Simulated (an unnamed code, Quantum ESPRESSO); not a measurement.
# Ir(100), 3 layers, 2×2 cell, C on a top site: simulated STM images, part 2 of 4

Wanted: constant-height and constant-current maps of Ir(100), 3 layers, 2×2 cell, C on a top site.

Quantum ESPRESSO 7.5; plane-wave DFT, PBE, GBRV ultrasoft pseudopotentials; geometry and cross-check by the unnamed code with PAW datasets.

So far. Step 2 (Geometry from the unnamed code): The relaxation lowers the energy by 143 meV an atom. Held were the atoms numbered 1, 2, 3 and 4; the forces quoted are those on the free ones.

### 3. Ground state

The faces differ, yet the run goes without a dipole correction: the window maps sit close to the surface, but its vacuum levels are no clean work functions.

Level of this step: plane-wave DFT, PBE, GBRV ultrasoft pseudopotentials (Quantum ESPRESSO 7.5).

The input, scf.in:

```
&control
  prefix = 'scf'
  outdir = './out'
  pseudo_dir = './pseudo'
  calculation = 'scf'
  tprnfor = .true.
/
&system
  ibrav = 0
  nat = 13
  ntyp = 2
  ecutwfc = 40
  ecutrho = 200
  occupations = 'smearing'
  smearing = 'gaussian'
  degauss = 0.01
/
&electrons
  conv_thr = 1e-07
  mixing_beta = 0.4
  electron_maxstep = 120
  mixing_mode = 'local-TF'
/
ATOMIC_SPECIES
  Ir  192.2170  ir_pbe_v1.2.uspp.F.UPF
  C   12.0110  c_pbe_v1.2.uspp.F.UPF
CELL_PARAMETERS angstrom
  5.43058007950000 0.00000000000000 0.00000000000000
  0.00000000000000 5.43058007950000 0.00000000000000
  0.00000000000000 0.00000000000000 20.84000000000000
ATOMIC_POSITIONS crystal
  Ir  0.000000000000 0.000000000000 0.359884836900
  Ir  0.000000000000 0.500000000000 0.359884836900
  Ir  0.500000000000 0.000000000000 0.359884836900
  Ir  0.500000000000 0.500000000000 0.359884836900
  Ir  0.247206082063 0.247206082063 0.449388406012
  Ir  0.247206082063 0.752793917937 0.449388406012
  Ir  0.752793917937 0.247206082063 0.449388406012
  Ir  0.752793917937 0.752793917937 0.449388406012
  Ir  -0.000000000000 0.000000000000 0.552144408379
  Ir  0.000000000000 0.500000000000 0.538857601349
  Ir  0.500000000000 0.000000000000 0.538857601349
  Ir  0.500000000000 0.500000000000 0.536907709503
  C   -0.000000000000 0.000000000000 0.634786539331
K_POINTS automatic
  4 4 1 0 0 0
```

Run with:

```console
> OMP_NUM_THREADS=1 mpirun -n 4 pw.x -nk 1 -in scf.in > scf.out
```

The program printed:

```text
Program PWSCF v.7.5 starts
[citation notice left out]

     Parallel version (MPI & OpenMP), running on       4 processor cores
     Number of MPI processes:                 4
     Threads/MPI process:                     1

     MPI processes distributed on     1 nodes
[...]
Current dimensions of program PWSCF are:
     Max number of different atomic species (ntypx) = 10
     Max number of k-points (npk) =  40000
     Max angular momentum in pseudopotentials (lmaxx) =  4
     Message from routine setup:
     using ibrav=0 with symmetry is DISCOURAGED, use correct ibrav instead

     R & G space division:  proc/nbgrp/npool/nimage =       4
     Subspace diagonalization in iterative solution of the eigenvalue problem:
     a serial algorithm will be used

     Parallelization info
     --------------------
     sticks:   dense  smooth     PW     G-vecs:    dense   smooth      PW
     Min         420     338     94                49526    35464    5378
     Max         422     339     95                49529    35471    5386
     Sum        1685    1353    377               198109   141863   21525

     Using Slab Decomposition

     bravais-lattice index     =            0
     lattice parameter (alat)  =      10.2623  a.u.
     unit-cell volume          =    4147.5035 (a.u.)^3
     number of atoms/cell      =           13
     number of atomic types    =            2
     number of electrons       =       184.00
     number of Kohn-Sham states=          110
     kinetic-energy cutoff     =      40.0000  Ry
     charge density cutoff     =     200.0000  Ry
     scf convergence threshold =      1.0E-07
     mixing beta               =       0.4000
     number of iterations used =            8  local-TF  mixing
     Exchange-correlation= SLA  PW   PBE  PBE
                           (   1   4   3   4   0   0   0)

     celldm(1)=  10.262309  celldm(2)=   0.000000  celldm(3)=   0.000000
     celldm(4)=   0.000000  celldm(5)=   0.000000  celldm(6)=   0.000000

     crystal axes: (cart. coord. in units of alat)
               a(1) = (   1.000000   0.000000   0.000000 )
               a(2) = (   0.000000   1.000000   0.000000 )
               a(3) = (   0.000000   0.000000   3.837527 )

     reciprocal axes: (cart. coord. in units 2 pi/alat)
               b(1) = (  1.000000  0.000000  0.000000 )
               b(2) = (  0.000000  1.000000  0.000000 )
               b(3) = (  0.000000  0.000000  0.260584 )

     PseudoPot. # 1 for Ir read from file:
     ./pseudo/ir_pbe_v1.2.uspp.F.UPF
     Pseudo is Ultrasoft + core correction, Zval = 15.0
     Generated by new atomic code, or converted to UPF format
     Using radial grid of  983 points,  7 beta functions with:
                l(1) =   0
                l(2) =   0
                l(3) =   1
                l(4) =   1
                l(5) =   1
                l(6) =   2
                l(7) =   2
     Q(r) pseudized with  8 coefficients,  rinner =    1.400   1.400   1.400
                                                       1.400   1.400

     PseudoPot. # 2 for C  read from file:
     ./pseudo/c_pbe_v1.2.uspp.F.UPF
     Pseudo is Ultrasoft + core correction, Zval =  4.0
     Generated by new atomic code, or converted to UPF format
     Using radial grid of  721 points,  4 beta functions with:
                l(1) =   0
                l(2) =   0
                l(3) =   1
                l(4) =   1
     Q(r) pseudized with  8 coefficients,  rinner =    1.100   1.100   1.100

     atomic species   valence    mass     pseudopotential
     Ir               15.00   192.21700     Ir( 1.00)
     C                 4.00    12.01100     C ( 1.00)

      8 Sym. Ops. (no inversion) found

   Cartesian axes

     site n.     atom                  positions (alat units)
         1        Ir     tau(   1) = (   0.0000000   0.0000000   1.3810679  )
         2        Ir     tau(   2) = (   0.0000000   0.5000000   1.3810679  )
         3        Ir     tau(   3) = (   0.5000000   0.0000000   1.3810679  )
         4        Ir     tau(   4) = (   0.5000000   0.5000000   1.3810679  )
         5        Ir     tau(   5) = (   0.2472061   0.2472061   1.7245403  )
         6        Ir     tau(   6) = (   0.2472061   0.7527939   1.7245403  )
         7        Ir     tau(   7) = (   0.7527939   0.2472061   1.7245403  )
         8        Ir     tau(   8) = (   0.7527939   0.7527939   1.7245403  )
         9        Ir     tau(   9) = (   0.0000000   0.0000000   2.1188693  )
        10        Ir     tau(  10) = (   0.0000000   0.5000000   2.0678808  )
        11        Ir     tau(  11) = (   0.5000000   0.0000000   2.0678808  )
        12        Ir     tau(  12) = (   0.5000000   0.5000000   2.0603981  )
        13        C      tau(  13) = (   0.0000000   0.0000000   2.4360108  )

     number of k points=     6  Gaussian smearing, width (Ry)=  0.0100
                       cart. coord. in units 2pi/alat
        k(    1) = (   0.0000000   0.0000000   0.0000000), wk =   0.1250000
        k(    2) = (   0.0000000   0.2500000   0.0000000), wk =   0.5000000
        k(    3) = (   0.0000000  -0.5000000   0.0000000), wk =   0.2500000
        k(    4) = (   0.2500000   0.2500000   0.0000000), wk =   0.5000000
        k(    5) = (   0.2500000  -0.5000000   0.0000000), wk =   0.5000000
        k(    6) = (  -0.5000000  -0.5000000   0.0000000), wk =   0.1250000

     Dense  grid:   198109 G-vectors     FFT dimensions: (  48,  48, 180)

     Smooth grid:   141863 G-vectors     FFT dimensions: (  45,  45, 160)

     Initial potential from superposition of free atoms

     starting charge     177.9996, renormalised to     184.0000

     negative rho (up, down):  4.396E+00 0.000E+00
     Starting wfcs are  148 randomized atomic wfcs

     Self-consistent Calculation

     iteration #  1     ecut=    40.00 Ry     beta= 0.40
     Davidson diagonalization with overlap
     ethr =  1.00E-02,  avg # of iterations =  6.2

     negative rho (up, down):  3.996E+00 0.000E+00

     total energy              =   -2192.41536180 Ry
     estimated scf accuracy    <      24.99037496 Ry

     iteration #  2     ecut=    40.00 Ry     beta= 0.40
[...]
negative rho (up, down):  3.784E+00 0.000E+00

[...]
total energy              =   -2191.65263574 Ry
[...]
-0.4976  -0.4892  -0.2609  -0.2155  -0.2155  -0.1598   0.5575   0.7145
     0.7145   1.1891   1.1976   1.3054   1.6295   1.6295   1.7810   2.1094
     2.2437   2.2437   2.5112   2.5622   2.5622   2.6252   2.8450   2.8949
     3.1239   3.1239   3.2882   3.3086   3.4711   3.4935   3.5545   3.5545
     3.9320   3.9320   3.9452   4.3144   4.6109   4.7678   5.0119   5.0429
     5.1627   5.1627   5.4094   5.8820   5.8820   6.8450

          k = 0.0000 0.2500 0.0000 ( 17743 PWs)   bands (ev):

   -47.2442 -47.1160 -47.0808 -47.0666 -47.0191 -46.8954 -46.8750 -46.8609
   -46.8047 -46.7213 -46.6706 -46.6483 -46.6057 -46.5375 -46.5243 -46.2960
   -46.2557 -46.2511 -46.2215 -46.2013 -46.1795 -46.0088 -45.9709 -45.9529
   -45.9386 -45.9321 -45.9268 -45.9196 -45.9054 -45.9029 -45.9018 -45.8767
   -45.8747 -45.8694 -45.8454 -45.8429  -7.4649  -6.2597  -4.5819  -3.9856
    -3.9408  -3.9199  -3.8588  -3.8082  -3.6729  -3.4615  -3.4094  -3.3765
    -3.2180  -2.7468  -2.0737  -2.0625  -1.9539  -1.8606  -1.6981  -1.4489
    -1.3688  -1.2804  -1.2137  -0.8869  -0.8211  -0.5977  -0.4858  -0.4342
    -0.3530  -0.3091  -0.2618  -0.1817  -0.0867   0.1301   0.2333   0.4481
     0.6593   1.0360   1.0575   1.2445   1.4802   1.4816   1.5132   1.6556
     1.7447   1.9768   2.1402   2.3397   2.4078   2.4397   2.5142   2.5441
     2.5926   2.8181   2.8935   2.9630   3.2131   3.3564   3.3900   3.5527
     3.5857   3.6348   3.6654   3.7626   4.0872   4.4333   4.6712   5.2704
     5.7235   5.8980   6.1088   6.1759   6.3511   7.2341

          k = 0.0000-0.5000 0.0000 ( 17728 PWs)   bands (ev):

   -47.2411 -47.0969 -47.0960 -46.9555 -46.9254 -46.9062 -46.8781 -46.8368
   -46.8241 -46.8094 -46.7912 -46.6301 -46.6257 -46.5333 -46.4991 -46.2742
   -46.2565 -46.2278 -46.1466 -46.0925 -46.0750 -46.0724 -46.0675 -46.0547
   -45.9897 -45.9752 -45.9449 -45.9171 -45.8991 -45.8963 -45.8957 -45.8813
   -45.8780 -45.8699 -45.8506 -45.8457  -7.4014  -5.4153  -5.3077  -3.6449
    -3.6151  -3.4647  -3.3912  -3.3794  -3.3624  -3.2853  -3.1138  -3.1016
    -3.0656  -2.6860  -2.4940  -2.4831  -2.2876  -1.8241  -1.7965  -1.4142
    -1.2318  -1.1362  -1.1220  -0.7547  -0.5592  -0.4651  -0.4554  -0.3670
    -0.2980  -0.2903  -0.1385  -0.0849   0.0253   0.0489   0.3863   0.4109
     0.4585   0.6107   0.6143   0.8245   0.8704   0.9080   1.0964   1.1574
     1.3633   1.3957   1.8289   1.9613   2.1184   2.1807   2.1989   2.2364
     2.2603   2.2757   2.2978   2.6755   2.8971   2.9610   3.1361   3.3165
     3.5906   3.9269   3.9638   4.0322   4.0576   4.6829   4.8408   4.8481
     5.5055   6.2889   6.7655   6.8246   7.0957   7.2894

          k = 0.2500 0.2500 0.0000 ( 17727 PWs)   bands (ev):

   -47.2407 -47.0713 -47.0462 -47.0253 -47.0227 -46.8758 -46.8754 -46.8507
   -46.8248 -46.7153 -46.7098 -46.6858 -46.6643 -46.5221 -46.5177 -46.2487
   -46.2393 -46.2059 -46.1995 -46.1807 -46.1796 -46.0024 -45.9697 -45.9654
   -45.9532 -45.9437 -45.9390 -45.9363 -45.9326 -45.9257 -45.9255 -45.9013
   -45.8974 -45.8744 -45.8461 -45.8450  -7.4165  -5.8856  -4.1766  -4.1441
    -3.7353  -3.5972  -3.5435  -3.4838  -3.3710  -3.2523  -3.2370  -3.1398
    -3.1121  -2.3261  -2.3117  -2.0581  -1.9210  -1.9020  -1.7745  -1.6431
    -1.5875  -1.2152  -1.0910  -0.8926  -0.7423  -0.6988  -0.6158  -0.4847
    -0.4567  -0.4528  -0.1587  -0.1322  -0.0368   0.1829   0.2056   0.3504
     0.4106   0.7474   0.8915   1.0665   1.1315   1.2540   1.4792   1.5244
     1.7509   1.7741   1.8959   1.9473   2.0264   2.0921   2.2561   2.2821
     2.3817   2.6690   2.8080   2.8654   2.9896   3.1760   3.2675   3.3949
     3.5035   3.5962   3.6027   3.7628   3.7860   4.1050   4.1467   4.2341
     4.5648   5.6410   5.6838   6.3503   7.0937   7.2423

          k = 0.2500-0.5000 0.0000 ( 17708 PWs)   bands (ev):

   -47.2383 -47.0424 -47.0397 -46.9418 -46.9127 -46.9115 -46.8856 -46.8256
   -46.8219 -46.8071 -46.7976 -46.6915 -46.6912 -46.5173 -46.4980 -46.2298
   -46.2057 -46.1873 -46.1403 -46.0851 -46.0713 -46.0709 -46.0656 -46.0566
   -45.9923 -45.9788 -45.9508 -45.9487 -45.9426 -45.9350 -45.9279 -45.8964
   -45.8953 -45.8746 -45.8501 -45.8473  -7.3777  -4.9964  -4.9057  -3.5080
    -3.4350  -3.2080  -3.1850  -3.1592  -3.0749  -2.9631  -2.9456  -2.7829
    -2.7491  -2.5173  -2.4399  -2.3473  -2.2395  -1.7620  -1.7312  -1.6211
    -1.4002  -1.1526  -1.0718  -0.9862  -0.9198  -0.5982  -0.5851  -0.5371
    -0.4498  -0.3908  -0.2145  -0.1700   0.0151   0.0383   0.1366   0.1458
     0.6486   0.7176   0.7917   0.8055   0.8820   0.9250   1.0083   1.0232
     1.2671   1.2966   1.4880   1.6147   1.7622   1.7891   1.9908   2.0961
     2.2081   2.2608   2.3742   2.4664   2.6315   2.7804   2.9194   3.1922
     3.2241   3.4813   3.5084   3.7154   3.7352   3.8986   3.9159   4.9644
     5.2573   5.4499   5.7953   6.0173   6.1828   7.5493

          k =-0.5000-0.5000 0.0000 ( 17780 PWs)   bands (ev):

   -47.2362 -46.9537 -46.9342 -46.9342 -46.9186 -46.8861 -46.8720 -46.8720
   -46.8362 -46.7943 -46.7931 -46.7931 -46.7749 -46.4972 -46.4972 -46.1432
   -46.1432 -46.0885 -46.0833 -46.0776 -46.0776 -46.0643 -46.0607 -46.0607
   -46.0604 -46.0502 -46.0495 -45.9978 -45.9746 -45.9601 -45.9385 -45.8980
   -45.8980 -45.8706 -45.8501 -45.8501  -7.3562  -4.1126  -4.1126  -4.0474
    -3.9608  -2.6349  -2.6349  -2.4949  -2.4949  -2.4888  -2.4108  -2.3962
    -2.3614  -2.3603  -2.3603  -2.3575  -2.2994  -1.9200  -1.9200  -1.8528
    -1.6705  -1.3335  -1.2661  -1.2661  -0.9980  -0.9289  -0.7981  -0.7981
    -0.7028  -0.4444  -0.4444  -0.1044   0.0228   0.5188   0.5188   0.5446
     0.5482   0.5857   0.5859   0.5859   0.6795   0.7230   1.1295   1.1295
     1.2255   1.2332   1.3091   1.3091   1.3392   1.4956   1.4956   1.6341
     1.7247   1.8871   1.8909   1.8909   2.0252   2.1242   2.6209   2.6209
     2.7445   3.4454   3.4454   3.8082   3.8929   3.9326   4.2057   4.2057
     4.2533   5.6611   5.6611   6.3147   6.9857   6.9859

     the Fermi energy is     2.8703 ev

!    total energy              =   -2191.90736528 Ry
     estimated scf accuracy    <       0.00000006 Ry
     smearing contrib. (-TS)   =      -0.01123316 Ry
     internal energy E=F+TS    =   -2191.89613213 Ry

     The total energy is F=E-TS. E is the sum of the following terms:
     one-electron contribution =  -13962.57039087 Ry
     hartree contribution      =    7010.61531644 Ry
     xc contribution           =    -607.30265999 Ry
     ewald contribution        =    5367.36160230 Ry

     convergence has been achieved in  19 iterations

     negative rho (up, down):  3.756E+00 0.000E+00

     Forces acting on atoms (cartesian axes, Ry/au):

     atom    1 type  1   force =     0.00000000    0.00000000    0.00218897
     atom    2 type  1   force =     0.00000000    0.00000000    0.00263160
     atom    3 type  1   force =     0.00000000    0.00000000    0.00263160
     atom    4 type  1   force =     0.00000000    0.00000000   -0.01016633
     atom    5 type  1   force =     0.00011174    0.00011174    0.00035165
     atom    6 type  1   force =     0.00011174   -0.00011174    0.00035165
     atom    7 type  1   force =    -0.00011174    0.00011174    0.00035165
     atom    8 type  1   force =    -0.00011174   -0.00011174    0.00035165
     atom    9 type  1   force =     0.00000000    0.00000000   -0.00341717
     atom   10 type  1   force =     0.00000000    0.00000000    0.00045354
     atom   11 type  1   force =     0.00000000    0.00000000    0.00045354
     atom   12 type  1   force =     0.00000000    0.00000000    0.00045319
     atom   13 type  2   force =     0.00000000    0.00000000    0.00336447

     Total force =     0.012092     Total SCF correction =     0.000819

[...]
=------------------------------------------------------------------------------=
   JOB DONE.
=------------------------------------------------------------------------------=
```

This step gave:

| Quantity | Value |
| --- | --- |
| free energy | -29822.4190 eV |
| energy at zero smearing | -29822.3425 eV |
| Fermi energy | 2.870 eV |

Routines nest. By routine:

```tsv
routine	calls
PWSCF	1
electrons	1
c_bands	19
cegterg	114
h_psi	677
fftw	68974
vloc_psi	677
sum_band	19
calbec	815
h_psi:calbec	677
add_vuspsi	677
s_psi	677
cdiaghg	671
newd	20
```

### 4. Potential by pp.x

The electrostatic potential (plot_num = 11) is written and averaged over planes.

The input, pot.in:

```
&inputpp
  prefix = 'scf'
  outdir = './out'
  filplot = 'pot.dat'
  plot_num = 11
/
```

Run with:

```console
> OMP_NUM_THREADS=1 mpirun -n 4 pp.x -in pot.in > pot.out
```

The program printed:

```text
[banner, memory and clock lines left out]
Program POST-PROC v.7.5 starts

          URL

     ./out/scf.save/

     IMPORTANT: XC functional enforced from input :
     Exchange-correlation= PBE
                           (   1   4   3   4   0   0   0)
     Any further DFT definition will be discarded
     Please, verify this is what you really want

     negative rho (up, down):  3.756E+00 0.000E+00

     Calling punch_plot, plot_num =  11
     Writing data to file  pot.dat
     Message from routine chdens:
     namelist plot not found or invalid, exiting
```

Numbers from this step:

| Item | Value |
| --- | --- |
| slope of the potential above | -0.03703 eV/Å |
| upper vacuum line continued to the top atoms, over the Fermi level | 6.044 eV |
| slope of the potential below | -0.03726 eV/Å |
| lower vacuum line continued to the bottom atoms, over the Fermi level | 5.483 eV |

Electrostatic potential energy of an electron; zero at the Fermi level. Potential energy, planar mean against z:

```tsv
z (Å)	potential energy, planar mean (eV)
0	5.76
1	5.73
2	5.69
3	5.65
4	5.61
5	5.50
6	4.31
7	-12.7
8	-13.7
9	-18.2
10	-9.82
11	-19.0
12	-5.82
13	2.23
14	5.27
15	5.94
16	5.94
17	5.90
18	5.87
19	5.83
20	5.79
```

The vacuum slopes by 37 meV/Å, alike on both sides: the field of the images of an uncorrected polar slab, so these levels are no clean work functions.

(Continued in part 3 of 4.)

[Logs are printed without paths, hosts, clocks, repeated set-up lines and the standing remarks that a program may print on its own settings, such as how far it seeks lower states.]

[Hosts, paths, dates, database ids (printed as entryN), source tags and the programs' standing remarks are cut or masked in the printed files.]

[Maps of the electrostatic potential energy from the unnamed code leave out the sawtooth potential of an applied field or a dipole correction, so their vacuum need not be flat; planar profiles and work functions include it.]
